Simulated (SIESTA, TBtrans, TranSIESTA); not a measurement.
# Transport through C2 chain between two Fe chains, part 5 of 5

How much does the conductance of C2 chain between two Fe chains change when one lead's moments are turned? The current runs along the third cell vector; the first and last atoms are layers of the leads.

SIESTA 5.4.2, TranSIESTA 5.4.2 and TBtrans 5.4.2; LDA, numerical atomic orbitals (DZP), PseudoDojo norm-conserving files converted to PSML; Green functions with half-infinite leads (the session's first sound run).

So far, conductance (G₀): step 4 (transmission at zero bias, case parallel) 1.10; step 9 (other starting moments, case antiparallel) 0.117.

### Step 10. Self-consistent junction under bias, case antiparallel, bias 0.2 V

This step: LDA, numerical atomic orbitals (DZP), PseudoDojo norm-conserving files converted to PSML; open system by non-equilibrium Green functions (TranSIESTA 5.4.2).

Moments antiparallel. At this level the bias starts from its own zero-bias density: 0.2 V.

DEV.fdf reads:

```
SystemLabel DEV
NumberOfAtoms 14
NumberOfSpecies 2
%block ChemicalSpeciesLabel
  1 26 Fe
  2 6 C
%endblock ChemicalSpeciesLabel
LatticeConstant 1.0 Ang
%block LatticeVectors
  9.000000 0.000000 0.000000
  0.000000 9.000000 0.000000
  0.000000 0.000000 29.500400
%endblock LatticeVectors
AtomicCoordinatesFormat Ang
%block AtomicCoordinatesAndAtomicSpecies
  4.500000 4.500000 1.130000 1
  4.500000 4.500000 3.390000 1
  4.500000 4.500000 5.650000 1
  4.500000 4.500000 7.910000 1
  4.500000 4.500000 10.170000 1
  4.500000 4.500000 12.430000 1
  4.500000 4.500000 14.135200 2
  4.500000 4.500000 15.365200 2
  4.500000 4.500000 17.070400 1
  4.500000 4.500000 19.330400 1
  4.500000 4.500000 21.590400 1
  4.500000 4.500000 23.850400 1
  4.500000 4.500000 26.110400 1
  4.500000 4.500000 28.370400 1
%endblock AtomicCoordinatesAndAtomicSpecies
%block DM.InitSpin
  1 3.00
  2 3.00
  3 3.00
  4 3.00
  5 3.00
  6 3.00
  9 -3.00
  10 -3.00
  11 -3.00
  12 -3.00
  13 -3.00
  14 -3.00
%endblock DM.InitSpin
XC.Functional LDA
XC.Authors PW92
PAO.BasisSize DZP
PAO.EnergyShift 0.01 Ry
PAO.SplitNorm 0.15
Mesh.Cutoff 300 Ry
ElectronicTemperature 300 K
Spin polarized
MaxSCFIterations 120
SCF.MustConverge true
SCF.DM.Tolerance 0.002
SCF.H.Tolerance 0.03 eV
TS.SCF.DM.Tolerance 0.0001
TS.SCF.H.Tolerance 3.675e-04 Ry
SCF.Mixer.Method Pulay
SCF.Mixer.Weight 0.05
SCF.Mixer.History 4
WriteMullikenPop 1
%block kgrid.MonkhorstPack
  1 0 0 0.0
  0 1 0 0.0
  0 0 6 0.0
%endblock kgrid.MonkhorstPack
%block TS.Elecs
  Left
  Right
%endblock TS.Elecs
%block TS.Elec.Left
  HS ELEC.TSHS
  DM-init bulk
  chemical-potential Left
  semi-inf-direction -A3
  electrode-position 1
  bulk true
  Eta 0.0001 eV
  Out-of-core true
  tbt.Out-of-core false
%endblock TS.Elec.Left
%block TS.Elec.Right
  HS ELECR.TSHS
  DM-init bulk
  chemical-potential Right
  semi-inf-direction +A3
  electrode-position end -1
  bulk true
  Eta 0.0001 eV
  Out-of-core true
  tbt.Out-of-core false
%endblock TS.Elec.Right
%block TS.ChemPots
  Left
  Right
%endblock TS.ChemPots
%block TS.ChemPot.Left
  mu V/2
  contour.eq
    begin
      C-Left
      T-Left
    end
%endblock TS.ChemPot.Left
%block TS.Contour.C-Left
  part circle
  from -110.0 eV + V/2 to -10 kT + V/2
  points 40
  method g-legendre
%endblock TS.Contour.C-Left
%block TS.Contour.T-Left
  part tail
  from prev to inf
  points 10
  method g-fermi
%endblock TS.Contour.T-Left
%block TS.ChemPot.Right
  mu -V/2
  contour.eq
    begin
      C-Right
      T-Right
    end
%endblock TS.ChemPot.Right
%block TS.Contour.C-Right
  part circle
  from -110.0 eV - V/2 to -10 kT - V/2
  points 40
  method g-legendre
%endblock TS.Contour.C-Right
%block TS.Contour.T-Right
  part tail
  from prev to inf
  points 10
  method g-fermi
%endblock TS.Contour.T-Right
TS.Elecs.Neglect.Principal true
TS.Contours.Eq.Pole 2.5 eV
%block TS.Contours.nEq
  neq
%endblock TS.Contours.nEq
%block TS.Contour.nEq.neq
  part line
  from -|V|/2 - 5 kT to |V|/2 + 5 kT
  delta 0.02 eV
  method mid-rule
%endblock TS.Contour.nEq.neq
SaveElectrostaticPotential true
DM.UseSaveDM true
SolutionMethod transiesta
TS.Voltage 0.2 eV
TS.SCF.dQ.Converge false
TS.Contours.nEq.Eta 0.005 eV
```

Started as:

```bash
OMP_NUM_THREADS=1 mpirun -n 4 siesta DEV.fdf > antiparallel.scf0.2.out
```

The program printed:

```text
[...]
initatomlists: Number of atoms, orbitals, and projectors:     14   254   232
siesta: k-grid: Number of k-points = 4
ts: Voltage                                         =    0.2000 Volts
Attempting to read DM, EDM from TSDE file... Succeeded...
InitMesh: MESH = 96 x 96 x 320 = 2949120
[...]
iscf     Eharris(eV)        E_KS(eV)     FreeEng(eV)     dDmax    Ef(eV) dHmax(eV)
[...]
ts-scf:   25   -52144.938482   -52144.944054   -52144.944054  0.000770 -3.187010  0.010626
ts-q:    71.535    63.415     0.551    63.415     0.548  0.495E-01 -0.165E+00
[...]
ts-q:    71.535    63.415     0.551    63.415     0.548  0.498E-01 -0.164E+00
ts-scf:   28   -52144.946077   -52144.946007   -52144.946007  0.000093 -3.187010  0.002402
[...]
SCF Convergence by DM+H criterion
max |DM_out - DM_in|         :     0.0000926639
max |H_out - H_in|      (eV) :     0.0024024716
     Q(TS) - Q(dev)          :     0.0497737532
SCF cycle converged after 28 iterations
Total charge                  [Q]  :     99.94284    100.10693    200.04977
Excess charge                [dQ]  :  4.97738E-02
siesta:         Total =  -41149.523455
siesta:         Fermi =      -3.187010
dhscf: Vacuum level (max, mean) =    1.142272    0.229745 eV
Job completed
```

The job ended after 40 s (4 MPI ranks of Arm Neoverse N1, shared host; peak memory 1.1 GiB).

Numbers from this step:

* excess charge of the open region: 0.0498 e

Electrostatic, mean over the points within 1.5 Å of the atoms' projections. Potential energy less that at 0 V, bias 0.2 V against z:

```tsv
z (Å)	potential energy less that at 0 V, bias 0.2 V (eV)
0	0.100
1	0.0988
2	0.0977
3	0.0966
4	0.0958
5	0.0953
6	0.0956
7	0.0978
8	0.104
9	0.101
10	0.101
11	0.0923
12	0.111
13	0.0755
14	-0.00665
15	0.00515
16	-0.0310
17	-0.0960
18	-0.107
19	-0.0914
20	-0.0929
21	-0.106
22	-0.100
23	-0.0967
24	-0.0957
25	-0.0960
26	-0.0968
27	-0.0977
28	-0.0989
29	-0.100
```

The open region is not held to a fixed charge; it ends 0.050 electron over neutrality, which can shift levels.

### Step 11. Transmission and current under bias, case antiparallel, bias 0.2 V

This step: LDA, numerical atomic orbitals (DZP), PseudoDojo norm-conserving files converted to PSML; open system by non-equilibrium Green functions (TBtrans 5.4.2).

TBT.fdf reads:

```
TS.Voltage 0.2 eV
%block TBT.k
  1 0 0 0.0
  0 1 0 0.0
  0 0 1 0.0
%endblock TBT.k
%block TBT.Contour.line
  from -2.0125 eV to 2.0125 eV
  delta 0.025 eV
  method mid-rule
%endblock TBT.Contour.line
TBT.T.Bulk true
TBT.DOS.Gf true
TBT.T.Eig 3
TBT.Elecs.Eta 0.0001 eV
TBT.DOS.A true
TBT.Current.Orb true
%include DEV.fdf
```

Started as:

```bash
OMP_NUM_THREADS=1 mpirun -n 4 tbtrans TBT.fdf > antiparallel.tbt0.2.out
```

The program printed:

```text
[set-up: chosen lines alone; mixer, timer, moment and ruler lines and repeats of a warning are left out throughout]
                           *  WELCOME TO TBtrans  *
reinit: Reading from file TBT.fdf
reinit: System Label: DEV
tbt: Number of transport k-points = 1
tbt: Electronic temperature (reference)             =  300.0000 K
tbt: Voltage                                        =    0.2000 Volts
tbt:           >> Electrodes <<
tbt: >> Left
tbt:   Chemical shift                               =    0.100000 eV
tbt:   Electronic temperature                       =  300.000000 K
[...]
Left principal cell is perfect!
 Right principal cell is perfect!
Region (6): [A]-device
  [ 5 -- 10 ]
  [ 1 -- 4 ]
  [ 5 -- 7 ]
  [ 11 -- 14 ]
  [ 8 -- 10 ]
Region (3): [TRI] device region
tbt: [memory] sum of electrode and sparse: 1.009 MB
tbt: Estimated file size of DEV.TBT_UP.nc: 4.666 MB
[...]
Currents (ensure entire Fermi function window):
Left -> Right, V [V] / I [A]: 0.200000     V / 0.965268E-06 A
Left -> Right, V [V] / P [W]: 0.200000     V / -.972474E-07 W
[...]
tbt: Estimated file size of DEV.TBT_DN.nc: 4.666 MB
[...]
Currents (ensure entire Fermi function window):
Left -> Right, V [V] / I [A]: 0.200000     V / 0.844942E-06 A
Left -> Right, V [V] / P [W]: 0.200000     V / -.843492E-07 W
```

It took 7.8 s on 4 MPI ranks; peak memory 0.21 GiB.

This step gave:

* transmission of spin up: 0.1247
* transmission of spin down: 0.1092
* current: 1.81e-6 A, both spins

Each spin; bias 0.2 V. Table of transmission by energy, zero at the mean Fermi level:

```tsv
energy (eV)	up	down
-2.000	0.103	0.128
-1.800	0.113	0.133
-1.600	0.119	0.131
-1.400	0.118	0.131
-1.200	0.114	0.138
-1.100	0.506	0.100
-1.000	0.134	0.0770
-0.800	0.127	0.0761
-0.600	0.126	0.0979
-0.400	0.128	0.104
-0.200	0.127	0.108
0.000	0.125	0.109
0.200	0.121	0.109
0.400	0.116	0.108
0.600	0.111	0.105
0.800	0.105	0.101
1.000	0.0976	0.0959
1.200	0.0873	0.688
1.400	0.650	0.845
1.525	0.722	0.909
1.600	0.0693	0.940
1.700	0.747	0.968
1.800	0.900	0.0721
2.000	1.03	1.06
```

The current is 1.81 μA for both spins, so I/V is 0.117 G0. TBtrans prints each spin apart. By hand: Landauer's sum over the window from -0.1 to 0.1 eV: T (mean of the spins) at five even points is 0.117, 0.117, 0.117, 0.117, 0.116, Simpson's rule gives a mean of 0.117, and I ≈ 77.48 µS × 0.117 × 0.2 V = 1.81 μA, with sharp Fermi edges.

### Step 12. Magnetoresistance

This step: magnetoresistance from the two alignments (SIESTA post-processed).

The two alignments give the magnetoresistance, (G parallel − G antiparallel) / G antiparallel.

Numbers from this step:

* conductance, parallel: 1.104 G₀
* conductance, antiparallel: 0.1169 G₀
* magnetoresistance: 844.2 %

### Step 13. Results

| Quantity | Value |
| --- | --- |
| conductance, parallel | 1.10 G₀ |
| conductance, antiparallel | 0.117 G₀ |
| magnetoresistance | 844 % |

Turning one lead's moments takes the conductance from 1.10 to 0.117 G0, a magnetoresistance of (1.104 − 0.1169) / 0.1169 = 844 %. In the case parallel the junction passes 41 % of what the lead's channels allow (their thermal mean is 2.69). Its spin polarisation (up − down)/(up + down) at the Fermi level is -91 %, and it runs from -91 to -90 % within 0.08 eV. The geometry stands as built, unrelaxed; at zero bias the first case bears forces up to 3.2 eV/Å on atoms away from the electrode layers. The leads are evenly spaced chains of single atoms, an idealisation: real ones can dimerise or buckle. Moments are collinear throughout. Of the session's 12 records, 1 is not shown: repeated electrode runs and relaxations, cycles of the same form as earlier ones, some side tests of settings, or summaries that rest on unsound runs.

[Logs are printed without paths, hosts, clocks, repeated set-up lines and the standing remarks that a program may print on its own settings, such as how far it seeks lower states.]

[Hosts, paths, dates, database ids (printed as entryN), source tags and the programs' standing remarks are cut or masked in the printed files.]

[The hand estimate by Mott's formula is printed only where it lies within 25 % of the full integral.]
